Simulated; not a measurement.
# Zr2CCl2 MXene bilayer (AB) in a perpendicular field, part 2 of 2

What dipole does a perpendicular field induce in the Zr2CCl2 MXene bilayer (AB)? A positive field points along +c.

Plane-wave DFT, PBE-D3(BJ), built-in PAW (the session's first sound run).

So far. Step 11 (Field on, atoms free, field -0.1 V/Å): The dipole is -0.0930 e·Å. Step 12 (Response, atoms relaxed): The induced dipole is that of a conductor 16.73 Å thick.

**13. With spin-orbit coupling, k-mesh 12×12×1**

This step: plane-wave DFT, PBE, fully relativistic PAW with spin-orbit coupling.

Heavy atoms split their bands by spin-orbit coupling, so this run uses fully relativistic files and two-component states.

Contents of input.yaml:

```yaml
crystal:
  lattice:
    - [3.4089361831, 0.0, 0.0]
    - [-1.7044680915, 2.9522253344, 0.0]
    - [0.0, 0.0, 33.3915587387]
  atoms:
    - { symbol: Cl, position: [0.3333333333, 0.6666666667, 0.2695291966] }
    - { symbol: Zr, position: [0.6666666667, 0.3333333333, 0.323164927] }
    - { symbol: C, position: [0.0, 0.0, 0.358988921] }
    - { symbol: Zr, position: [0.3333333333, 0.6666666667, 0.3948305599] }
    - { symbol: Cl, position: [0.6666666667, 0.3333333333, 0.4483005985] }
    - { symbol: Cl, position: [0.6666666667, 0.3333333333, 0.5516994015] }
    - { symbol: Zr, position: [0.0, 0.0, 0.6051694401] }
    - { symbol: C, position: [0.3333333333, 0.6666666667, 0.641011079] }
    - { symbol: Zr, position: [0.6666666667, 0.3333333333, 0.676835073] }
    - { symbol: Cl, position: [0.0, 0.0, 0.7304708034] }
kpoints:
  mp_grid: { grid: [12, 12, 1] }
  band_path:
    path: [[0, 0, 0], [0.5, 0, 0], [0.33333333, 0.33333333, 0], [0, 0, 0]]
    npoints: 16
hamiltonian:
  xc: pbe
  pseudopotentials: { kind: paw_fr }
magnetization:
  noncollinear: true
  spin_orbit: true
scf:
  occupations: { method: fermi_dirac, width: 0.02585 }
  convergence: { dr2_threshold: 1.0e-09 }
efield:
  axis: 3
  dipole_correction: true
  ramp_position: 0.97
  ramp_width: 0.06
  amplitude: 0
output:
  write_potential: true
  write_density: true
  volumetric_format: npy
```

Launch:

```console
dft run input.yaml --threads 8 --pin off --max-ram 12288MiB --backend cpu --events-out ev --progress --plain --runs-dir out
```

Elapsed: 2.1 min, on 8 threads of AMD EPYC 7R32 (Zen 2), shared host; peak memory 5.4 GiB.

Numbers from this step:

```yaml
energy_at_zero_smearing: -21573.7590 eV
work_function_upper_face: 4.282 eV
dipole_along_the_normal: 4.51e-6 e·Å
```

Electronic bands along the path, in eV, zero at the Fermi level:

```csv
point,band 81,band 82,band 83,band 84,band 85,band 86,band 87,band 88
Γ,0.01,0.01,0.01,0.01,0.04,0.04,0.04,0.04
halfway,-1.27,-1.27,-1.25,-1.25,0.99,0.99,1.07,1.07
M,-2.16,-2.16,-2.14,-2.14,2.20,2.20,2.22,2.22
halfway,-1.06,-1.06,-1.02,-1.02,1.69,1.69,1.70,1.70
K,0.55,0.55,0.55,0.55,0.91,0.91,0.95,0.95
halfway,-0.74,-0.74,-0.67,-0.67,0.01,0.01,0.02,0.02
Γ,0.01,0.01,0.01,0.01,0.04,0.04,0.04,0.04
```

The work function of the upper face is 4.28 eV.

**14. With spin-orbit coupling, k-mesh 12×12×1, field -0.2 V/Å**

The same in a field along the normal.

Changes to input.yaml since step 13:

```diff
@@ -18,5 +18,3 @@
   mp_grid: { grid: [12, 12, 1] }
-  band_path:
-    path: [[0, 0, 0], [0.5, 0, 0], [0.33333333, 0.33333333, 0], [0, 0, 0]]
-    npoints: 16
+  band_path: { path: [[0, 0, 0], [0.12, 0, 0]], npoints: 24 }
 hamiltonian:
@@ -33,5 +31,5 @@
   dipole_correction: true
-  ramp_position: 0.97
-  ramp_width: 0.06
-  amplitude: 0
+  ramp_position: 0.9617
+  ramp_width: 0.0767
+  amplitude: -0.2
 output:
```

It took 1.8 min on 8 threads; peak memory 5.3 GiB.

Numbers from this step:

| Quantity | Value |
| --- | --- |
| energy at zero smearing | -21573.7775 eV |
| dipole along the normal | -0.1843 e·Å |

The dipole is -0.184 e·Å.

**15. Varying the input**

This step: plane-wave DFT, PBE-D3(BJ), built-in PAW.

An input spoilt on purpose, to show how the run answers: it repeats the earlier run at 0.03 V/Å with efield.axis from 3 to 1, and scf.max_iter set to 100.

input.yaml, the sections that differ from step 14:

```yaml
kpoints:
  mp_grid: { grid: [18, 18, 1] }
  band_path:
    path: [[0, 0, 0], [0.5, 0, 0], [0.33333333, 0.33333333, 0], [0, 0, 0]]
    npoints: 16
hamiltonian:
  xc: pbe
  dispersion: d3bj
scf:
  occupations: { method: fermi_dirac, width: 0.02585 }
  convergence: { dr2_threshold: 1.0e-10 }
  max_iter: 100
efield:
  axis: 1
  dipole_correction: true
  ramp_position: 0.97
  ramp_width: 0.06
  amplitude: 0.03
# crystal, output: as in step 14
# magnetization: removed
```

Run time: 0.51 s. Hardware: 8 threads; peak memory 0.84 GiB.

The program refused the input before any cycle.

The program's message: “Error: efield: ion 2 (C) at fractional coordinate 0.0000 along the field axis lies inside the sawtooth ramp with 2 of the planes that the density is read on at each end, [0.8867, 0.1133] — the ramp mu …”

The fault put into the input: the field along an axis without vacuum.

**16. The same run with other settings: basis.xc_grid = 2**

Another changed input: it repeats the earlier run at 0.03 V/Å with basis.xc_grid to 2.

Changes to input.yaml since step 15:

```diff
@@ -27,5 +27,4 @@
   convergence: { dr2_threshold: 1.0e-10 }
-  max_iter: 100
 efield:
-  axis: 1
+  axis: 3
   dipole_correction: true
@@ -38 +37,3 @@
   volumetric_format: npy
+basis:
+  xc_grid: 2
```

Wall time 24 s (8 threads); peak memory 1.5 GiB.

Numbers from this step:

```
energy at zero smearing : -21573.3690 eV
dipole along the normal : 0.02771 e·Å
```

The electronic bands at the labelled points (eV, zero at the Fermi level):

```csv
point,band 39,band 40,band 41,band 42,band 43,band 44,band 45,band 46
Γ,-2.75,-2.75,-0.05,-0.05,-0.05,-0.05,0.40,0.46
halfway,-3.00,-2.99,-1.35,-1.33,0.92,1.00,1.08,1.09
M,-2.84,-2.83,-2.24,-2.22,2.13,2.15,2.80,2.81
halfway,-3.06,-3.05,-1.13,-1.10,1.61,1.62,2.15,2.20
K,-3.06,-3.05,0.47,0.47,0.84,0.89,0.89,0.96
halfway,-3.29,-3.28,-0.82,-0.75,-0.07,-0.06,1.73,1.87
Γ,-2.75,-2.75,-0.05,-0.05,-0.05,-0.05,0.40,0.46
```

```csv
quantity,this run,earlier run,difference
dipole along the normal (e·Å),0.02771,0.02772,-1.2e-7
```

The dipole moves by under 0.5 % or 5e-5 e·Å.

Of the bands kept, 4 cross the Fermi level on this path.

**17. What came out**

```json
{
  "gap without field": "none",
  "work function, upper face": "4.20 eV",
  "equivalent conductor thickness, atoms held": "16.6 Å",
  "equivalent conductor thickness, atoms relaxed": "16.7 Å"
}
```

What this shows: The induced dipole equals that of a perfect conductor 16.61 Å thick, while the outer atoms lie 15.39 Å apart. Letting the atoms follow the field adds 0.12 Å to the equivalent conductor thickness: the ionic part of the response. There is no gap over 0.03 eV, with or without the field. The main runs have no spin polarisation; a magnetic state could lie lower and would change these results. The field series itself is without spin-orbit coupling. The MXene's terminations sit over the metal atoms of its far layer; the site over carbon or nitrogen, which some compounds prefer, was not run.

[Logs are printed without paths, hosts, clocks, repeated set-up lines and the standing remarks that a program may print on its own settings, such as how far it seeks lower states.]

[Hosts, paths, dates, database ids (printed as entryN), source tags and the programs' standing remarks are cut or masked in the printed files.]

[Maps of the electrostatic potential energy from the program leave out the sawtooth potential of an applied field or a dipole correction, so their vacuum need not be flat; planar profiles and work functions include it.]
